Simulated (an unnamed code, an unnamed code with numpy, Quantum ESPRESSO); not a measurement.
# GaBAs2 (invented, CuAu-ordered zincblende type): band edges in two programs, part 5 of 6

Wanted: the same band-edge quantities of GaBAs2 (invented, CuAu-ordered zincblende type) from two programs at one cell.

Quantum ESPRESSO 7.5 and the unnamed code; DFT PBE, scalar-relativistic, plane waves, SSSP efficiency pseudopotentials (the session's first sound run).

So far. Step 6 (Deformation potentials, Quantum ESPRESSO): One per cent more volume, by uniform scaling, moves the gap of 0.42 eV by +16 meV. Step 7 (Zone-centre phonons and dielectric response, Quantum …): The sum of the Born charges reaches 0.66 e in its largest component instead of zero, so the field response is not converged.

**8. Modes, infrared intensities and the static constant, Quantum ESPRESSO**

The dynamical matrix is diagonalised with the sum rule, and the modes' dipoles give the ionic part of the static constant.

File dynmat.in:

```
&INPUT
  fildyn = 'g.dyn'
  asr    = 'simple'
  fileig = 'dynmat.eig'
  lperm  = .true.
/
```

Started as:

```console
dynmat.x -in dynmat.in > dynmat.out
```

Numbers of over 12 decimals in the logs are rounded to 6 here.

What it wrote:

```text
[banner, memory and clock lines left out]
Program DYNMAT v.7.5

     Reading Dynamical Matrix from file g.dyn
     ...Force constants read
     ...epsilon and Z* read
     A direction for q was not specified:TO-LO splitting will be absent

     Polarizability (A^3 units)
     multiply by 0.159959 for Clausius-Mossotti correction
       100.717978    0.000000    0.000000
        -0.000000  100.717978    0.000000
         0.000000    0.000000   76.488552

     IR activities are in (D/A)^2/amu units

# mode   [cm-1]    [THz]      IR
    1     -0.00   -0.0000    0.0000
    2     -0.00   -0.0000    0.0000
    3      0.00    0.0000    0.0000
    4    108.02    3.2385    0.7905
    5    108.02    3.2385    0.7905
    6    253.23    7.5915    0.0000
    7    275.59    8.2621    0.6372
    8    275.59    8.2621    0.6372
    9    285.92    8.5718    2.0137
   10    502.51   15.0648    3.7487
   11    502.51   15.0648    3.7487
   12    596.32   17.8773    0.3607

Electronic dielectric permittivity tensor (relative, adimensional)
        18.128344    0.000000    0.000000
        -0.000000   18.128344    0.000000
         0.000000    0.000000   14.007829

 ... with zone-center polar mode contributions
        20.754268    0.000000   -0.000000
         0.000000   20.754268   -0.000000
        -0.000000   -0.000000   14.748054

684 [cm-1]
 (  0.242752   0.000000     0.095267   0.000000     0.000000   0.000000   )
 ( -0.615113   0.000000    -0.241399   0.000000    -0.000000   0.000000   )
 (  0.646092   0.000000    -0.042653   0.000000     0.000000   0.000000   )
 ( -0.108685   0.000000     0.253557   0.000000     0.000000   0.000000   )
     freq (    8) =       8.262091 [THz] =     275.593684 [cm-1]
 ( -0.095267   0.000000     0.242752  -0.000000     0.000000  -0.000000   )
 (  0.241399   0.000000    -0.615113   0.000000    -0.000000   0.000000   )
 ( -0.253557   0.000000    -0.108685   0.000000     0.000000  -0.000000   )
 (  0.042653  -0.000000     0.646092   0.000000    -0.000000   0.000000   )
     freq (    9) =       8.571810 [THz] =     285.924808 [cm-1]
 (  0.000000  -0.000000    -0.000000   0.000000     0.256205  -0.000000   )
 (  0.000000  -0.000000     0.000000  -0.000000    -0.819275   0.000000   )
 ( -0.000000   0.000000     0.000000   0.000000     0.362731   0.000000   )
 (  0.000000   0.000000    -0.000000   0.000000     0.362731   0.000000   )
     freq (   10) =      15.064801 [THz] =     502.507664 [cm-1]
 (  0.981628   0.000000    -0.132994   0.000000    -0.000000   0.000000   )
 (  0.030747   0.000000    -0.004166   0.000000     0.000000   0.000000   )
 ( -0.046748   0.000000     0.016732   0.000000    -0.000000   0.000000   )
 ( -0.123498   0.000000     0.006334   0.000000     0.000000   0.000000   )
     freq (   11) =      15.064801 [THz] =     502.507664 [cm-1]
 ( -0.132994   0.000000    -0.981628   0.000000     0.000000   0.000000   )
 ( -0.004166   0.000000    -0.030747   0.000000    -0.000000   0.000000   )
 (  0.006334   0.000000     0.123498   0.000000     0.000000   0.000000   )
 (  0.016732   0.000000     0.046748   0.000000    -0.000000   0.000000   )
     freq (   12) =      17.877295 [THz] =     596.322372 [cm-1]
 ( -0.000000   0.000000    -0.000000   0.000000    -0.995623   0.000000   )
 ( -0.000000   0.000000    -0.000000   0.000000     0.013912   0.000000   )
 (  0.000000   0.000000     0.000000   0.000000     0.065353   0.000000   )
 (  0.000000   0.000000     0.000000   0.000000     0.065353   0.000000   )
 **************************************************************************
```

Unit eigenvectors of the mass-weighted matrix after the sum rule; no LO-TO term. Modes at Γ, with each element's share of the kinetic energy:

```
mode  frequency (cm⁻¹)         symmetry  B %  Ga %  As %
   1               0.0  B_2 X_3 W_2 I+R    5    30    65
   2               0.0    E X_5 W_3 I+R    5    30    65
   3               0.0    E X_5 W_3 I+R    5    30    65
   4             108.0    E X_5 W_3 I+R    6    25    70
   5             108.0    E X_5 W_3 I+R    6    25    70
   6             253.2    A_1 X_1 W_1 R    0     0   100
   7             275.6    E X_5 W_3 I+R    1    45    54
   8             275.6    E X_5 W_3 I+R    1    45    54
   9             285.9  B_2 X_3 W_2 I+R    1    70    29
  10             502.5    E X_5 W_3 I+R   88     1    11
  11             502.5    E X_5 W_3 I+R   88     1    11
  12             596.3  B_2 X_3 W_2 I+R   94     0     6
```

Each mode apart, no LO-TO term. Infrared lines, with heights relative to the strongest:

```
position (cm⁻¹)  lines merged            label  IR intensity, relative
            108             2    E X_5 W_3 I+R                      21
            253             1    A_1 X_1 W_1 R                     0.0
            276             2    E X_5 W_3 I+R                      17
            286             1  B_2 X_3 W_2 I+R                      27
            503             2    E X_5 W_3 I+R                     100
            596             1  B_2 X_3 W_2 I+R                     4.8
```

ε₀ (ions relaxed, fixed cell):

```
20.75  0.00  0.00
 0.00 20.75  0.00
 0.00  0.00 14.75
```

The highest mode in this list at Γ, 596.3 cm⁻¹, is mostly motion of B (94 % of the kinetic energy). The infrared spectrum is led by the line at 503 cm⁻¹ (E X_5 W_3 I+R), followed by 286 (B_2 X_3 W_2 I+R) and 108 (E X_5 W_3 I+R).

**9. Bands over the whole zone, the unnamed code**

This step: DFT PBE, scalar-relativistic, plane waves, PAW; PAW set soft_1 (unnamed code).

File input.yaml:

```yaml
crystal:
  lattice:
    - [3.693808353, 0.0, 0.0]
    - [0.0, 3.693808353, 0.0]
    - [0.0, 0.0, 5.415677181]
  atoms:
    - { symbol: B, position: [0.0, 0.0, 0.0] }
    - { symbol: Ga, position: [0.5, 0.5, 0.5] }
    - { symbol: As, position: [0.0, 0.5, 0.2120683572] }
    - { symbol: As, position: [0.5, 0.0, 0.7879316428] }
kpoints:
  mp_grid: { grid: [8, 8, 6] }
  band_path:
    path:
      - [[0.0, 0.0, 0.0], [0.0, 0.5, 0.0], [0.5, 0.5, 0.0], [0.0, 0.0, 0.0], [0.0, 0.0, 0.5], [0.0, 0.5, 0.5], [0.5, 0.5, 0.5], [0.0, 0.0, 0.5]]
      - [[0.0, 0.5, 0.0], [0.0, 0.5, 0.5]]
      - [[0.5, 0.5, 0.0], [0.5, 0.5, 0.5]]
    npoints: 8
hamiltonian:
  xc: pbe
  pseudopotentials: { kind: paw, paw: { folder: soft_1 } }
scf:
  occupations: { method: gaussian, width: 0.01 }
  n_extra_bands: 10
output:
  eigenvalues: true
  boltztrap: { nscf_kmesh: [16, 16, 12] }
checkpoint:
  read: start.run
  write: ck
  compress: false
  write_wavefunctions: false
  write_every: 100000
```

Started as:

```console
dft run input.yaml --threads 4 --pin off --max-ram 9216MiB --backend cpu --events-out ev --progress --plain --runs-dir out
```

What it wrote:

```text
Warning: checkpoint.read: basis.xc_grid differs: saved 2, current 1 (points along each axis for each point of the dense box; where the key is left out runs that use forces, runs that use the stress, dielectric runs by a finite field, finite-displacement phonons, runs of phonons.displacement_patterns under a GGA or a meta-GGA, phonons by method: dfpt, dielectric runs by the response, runs on support functions, runs on [...]
[...]
--- Band table (eV; the first three rows and the last of 60) ---
  k-point 0: bands = [... 19 lower, 5.3461, 8.5671, 9.1500, 9.1500, 9.7776, 9.8618, 11.0664, 12.1652, ... 6 higher]
  k-point 1: bands = [... 19 lower, 5.4289, 7.5713, 8.7676, 8.7676, 9.8406, 10.2310, 11.6753, 12.4528, ... 6 higher]
  k-point 2: bands = [... 19 lower, 5.6278, 6.0389, 8.1359, 8.1359, 9.8906, 10.5284, 12.2306, 13.0155, ... 6 higher]
  k-point 59: bands = [... 19 lower, 4.4057, 4.5892, 4.7726, 4.7726, 13.4402, 13.4402, 13.6747, 13.6819, ... 6 higher]
[key lines of the parts left out:]
SCF converged after 2 iterations
Free energy (F): -13651.210361 eV
Fermi energy:    9.374364 eV
```

Wall time 21 s (4 threads); peak memory 0.68 GiB.

This step gave:

| Property | Result |
| --- | --- |
| free energy | -13651.2104 eV |
| energy per atom | -3412.8026 eV |
| volume per atom | 18.47 Å³/atom |
| gap on the ground-state mesh | 0.4485 eV |
| direct gap on the ground-state mesh | 0.6276 eV |

The electronic bands at the labelled points (eV, zero at the Fermi level of the run; v1 is the highest filled band, c1 the lowest empty one):

| point | v4 | v3 | v2 | v1 | c1 | c2 | c3 | c4 |
| --- | --- | --- | --- | --- | --- | --- | --- | --- |
| Γ | -4.03 | -0.81 | -0.22 | -0.22 | 0.40 | 0.49 | 1.69 | 2.79 |
| halfway | -3.61 | -3.56 | -2.26 | -0.54 | 0.82 | 2.67 | 3.32 | 3.37 |
| X | -5.12 | -4.26 | -2.98 | -1.13 | 1.44 | 3.54 | 4.20 | 4.32 |
| halfway | -4.63 | -4.29 | -3.98 | -2.90 | 1.54 | 1.93 | 2.58 | 3.46 |
| M | -4.25 | -3.88 | -3.88 | -3.37 | 0.22 | 0.76 | 0.76 | 1.42 |
| halfway | -4.94 | -4.24 | -2.73 | -2.31 | 1.14 | 2.49 | 3.97 | 4.61 |
| Γ | -4.03 | -0.81 | -0.22 | -0.22 | 0.40 | 0.49 | 1.69 | 2.79 |
| halfway | -3.85 | -2.56 | -0.94 | -0.94 | 0.48 | 1.05 | 2.67 | 3.26 |
| Z | -3.62 | -3.62 | -1.54 | -1.54 | 0.59 | 1.16 | 3.21 | 3.88 |
| halfway | -3.32 | -3.02 | -2.44 | -1.26 | 1.20 | 2.68 | 3.22 | 3.33 |
| R | -2.94 | -2.11 | -2.09 | -0.98 | 0.35 | 0.89 | 3.08 | 4.02 |
| halfway | -4.87 | -3.83 | -2.95 | -2.94 | 2.27 | 2.53 | 3.46 | 3.55 |
| A | -4.97 | -4.79 | -4.60 | -4.60 | 4.07 | 4.07 | 4.30 | 4.31 |
| halfway | -4.54 | -4.49 | -2.45 | -1.72 | 1.86 | 2.28 | 4.33 | 4.37 |
| Z | -3.62 | -3.62 | -1.54 | -1.54 | 0.59 | 1.16 | 3.21 | 3.88 |
| jump to X | -5.12 | -4.26 | -2.98 | -1.13 | 1.44 | 3.54 | 4.20 | 4.32 |
| halfway | -3.55 | -3.25 | -2.96 | -1.06 | 1.12 | 2.40 | 3.39 | 4.07 |
| R | -2.94 | -2.11 | -2.09 | -0.98 | 0.35 | 0.89 | 3.08 | 4.02 |
| jump to M | -4.25 | -3.88 | -3.88 | -3.37 | 0.22 | 0.76 | 0.76 | 1.42 |
| halfway | -4.53 | -4.28 | -4.28 | -4.24 | 1.76 | 1.91 | 1.91 | 2.35 |
| A | -4.97 | -4.79 | -4.60 | -4.60 | 4.07 | 4.07 | 4.30 | 4.31 |

On this path the gap is indirect, 0.45 eV, with the valence top at Γ and the conduction bottom at M. The least direct gap is 0.63 eV.

**10. Effective masses, the unnamed code**

input.yaml, the sections that differ from step 9:

```yaml
kpoints:
  mp_grid: { grid: [8, 8, 6] }
output:
  eigenvalues: true
  eigenstates:
    kpoints:
      - [-0.5, -0.5, 0.0]
      - [-0.495296897, -0.5, 0.0]
      - [-0.5, -0.495296897, 0.0]
      - [-0.5, -0.5, 0.006895454]
      - [-0.496674404, -0.496674404, 0.0]
      - [-0.496674404, -0.503325596, 0.0]
      - [-0.496674404, -0.5, 0.004875823]
      - [-0.496674404, -0.5, -0.004875823]
      [... 204 more points cut here ...]
# crystal, hamiltonian, scf, checkpoint: as in step 9
```

What it wrote:

```text
[...]
Crystal: 4 atoms, lattice volume = 73.893 Å³
Basis set: ecut = 420 eV, 1443 PW (Γ)
Bands: 33, of which v1, the nominal top of the filled ones, is band 23 counted from 1 (22 counted from 0)
Symmetry: 8 space group operations
[...]
k-points: 60 of 384 (time reversal used)
[...]
--- Band table (eV; the first three rows and the last of 60) ---
  k-point 0: bands = [... 19 lower, 5.3461, 8.5671, 9.1500, 9.1500, 9.7776, 9.8618, 11.0664, 12.1652, ... 6 higher]
  k-point 1: bands = [... 19 lower, 5.4289, 7.5713, 8.7676, 8.7676, 9.8406, 10.2310, 11.6753, 12.4528, ... 6 higher]
  k-point 2: bands = [... 19 lower, 5.6278, 6.0389, 8.1359, 8.1359, 9.8906, 10.5284, 12.2306, 13.0155, ... 6 higher]
  k-point 59: bands = [... 19 lower, 4.4057, 4.5892, 4.7726, 4.7726, 13.4402, 13.4402, 13.6747, 13.6819, ... 6 higher]
[key lines of the parts left out:]
SCF converged after 2 iterations
Free energy (F): -13651.210361 eV
Fermi energy:    9.374364 eV
```

Elapsed: 14 s, on 4 threads; peak memory 0.58 GiB; 57 s of CPU time.

Numbers from this step:

```yaml
gap: 0.4485 eV
least_direct_gap_at_the_extrema: 0.6276 eV
```

Principal masses from central differences at 0.008 and 0.03 1/Å; none where several bands meet, where no mass tensor could be fitted or where the gap at the point is too small for a parabola. Band extrema:

| band | point | k1 | k2 | k3 | valleys in the zone | degeneracy | E - E_VBM (eV) | direct gap there (eV) | m1 (m_e) | m2 (m_e) | m3 (m_e) | DOS mass of one valley (m_e) | conductivity mass (m_e) | non-parabolicity (1/eV) |
| --- | --- | --- | --- | --- | --- | --- | --- | --- | --- | --- | --- | --- | --- | --- |
| conduction | M | -0.5 | -0.5 | 0 | 1 | 1 | 0.4485 | 3.597 | 0.163 | 0.335 | 0.335 | 0.264 | 0.248 | - |
| conduction | R | 0 | -0.5 | -0.5 | 2 | 1 | 0.5789 | 1.337 | 0.151 | 0.219 | 0.458 | 0.248 | 0.224 | - |
| conduction | Γ | 0 | 0 | 0 | 1 | 1 | 0.6276 | 0.6276 | 0.116 | 0.116 | 0.143 | 0.124 | 0.124 | 3.3 |
| valence | Γ | 0 | 0 | 0 | 1 | 2 | 0 | 0.6276 | - | - | - | - | - | - |

Cartesian directions of the cell. Directional masses, by row:

| band | point | branch from the edge | offset from the edge (eV) | m along 100 (m_e) | m along 010 (m_e) | m along 001 (m_e) | m along 110 (m_e) | m along 101 (m_e) | m along 011 (m_e) | m along 111 (m_e) |
| --- | --- | --- | --- | --- | --- | --- | --- | --- | --- | --- |
| conduction | M | 1 | 0 | 0.335 | 0.335 | 0.163 | 0.336 | 0.219 | 0.219 | 0.248 |
| conduction | R | 1 | 0 | 0.151 | 0.457 | 0.219 | 0.227 | 0.179 | 0.297 | 0.225 |
| conduction | Γ | 1 | 0 | 0.117 | 0.117 | 0.143 | 0.116 | 0.128 | 0.128 | 0.124 |
| conduction | Γ | 2 | 0.0842 | 0.358 | 0.358 | - | 0.365 | 0.695 | 0.695 | 0.581 |
| valence | Γ | 1 | 0 | 2.37 | 2.37 | 0.304 | 0.258 | 0.539 | 0.539 | 0.272 |
| valence | Γ | 2 | 0 | 0.0585 | 0.0585 | 0.304 | 0.0732 | 0.0982 | 0.0982 | 0.0981 |

The refined gap is 0.449 eV, within a few meV of the value on the ground-state mesh.

**11. Transport from the interpolated bands, the unnamed code**

This step: DFT PBE, scalar-relativistic, plane waves, PAW; PAW set soft_1 (unnamed code with numpy post-processing).

Numbers from this step:

| Quantity | Value |
| --- | --- |
| hole density-of-states mass at 300 K | 0.746 m_e, all valleys |
| electron density-of-states mass at 300 K | 0.279 m_e, all valleys; rough where light |
| gap used | 0.4485 eV |

Mean of the diagonal. The Seebeck coefficient by n-type doping:

```csv
n-type doping (cm^-3),300 K (μV/K),600 K (μV/K),900 K (μV/K)
1.0e17,-534,-55.9,-10.2
1.0e18,-338,-397,-67.3
3.0e18,-250,-404,-180
1.0e19,-166,-326,-346
3.0e19,-120,-256,-348
1.0e20,-100,-198,-277
3.0e20,-82.8,-155,-213
1.0e21,-57.5,-108,-148
```

Mean of the diagonal. Table of Seebeck coefficient by p-type doping:

```csv
p-type doping (cm^-3),300 K (μV/K),600 K (μV/K),900 K (μV/K)
1.0e17,647,100,2.5
1.0e18,449,426,58.7
3.0e18,355,426,165
1.0e19,253,338,308
3.0e19,167,248,291
1.0e20,89.9,156,206
3.0e20,45.9,91.5,134
1.0e21,27.5,55.3,84.1
```

The hot, lightly doped rows show conduction by both carriers. Its onset is set by the gap, which a semilocal level does not get right.

Settings: bands on 16×16×12 points, 1975 star functions (5 a point), sums on 96×96×63; no shift of the gap.

The thermal density-of-states mass of electrons, 0.28 mₑ, agrees with 0.26 mₑ from the curvature and the valley count.

**12. Deformation potentials, the unnamed code**

Numbers from this step:

```yaml
modulus_for_uniform_scaling_voigt: 86.4 GPa
conduction_volume_potential: -0.263 eV, from the deepest semicore band
valence_volume_potential: -1.772 eV, from the deepest semicore band
longitudinal_constants: 177.5, 177.5, 167.6 GPa, along x, y and z of the run's Cartesian frame, ions relaxed
effective_acoustic_potentials: 3.34, 4.09 eV, electrons and holes, as the scattering model takes them: the volume part, with a shear part where a uniaxial potential or b and d were obtained; below cubic symmetry the r.m.s. over the strain directions that were run, each counted once
bulk_modulus: 86.2 GPa
volume_deformation_potential_of_the_gap: 1.509 eV, dE_gap/dlnV
pressure_coefficient_of_the_gap: -22.2 meV/GPa
```

(Part 5 of 6 ends here.)

[Launcher and loader lines and one remark on files are left out of these logs.]

[Logs are printed without paths, hosts, clocks, repeated set-up lines and the standing remarks that a program may print on its own settings, such as how far it seeks lower states.]

[Hosts, paths, dates, database ids (printed as entryN), source tags and the programs' standing remarks are cut or masked in the printed files.]
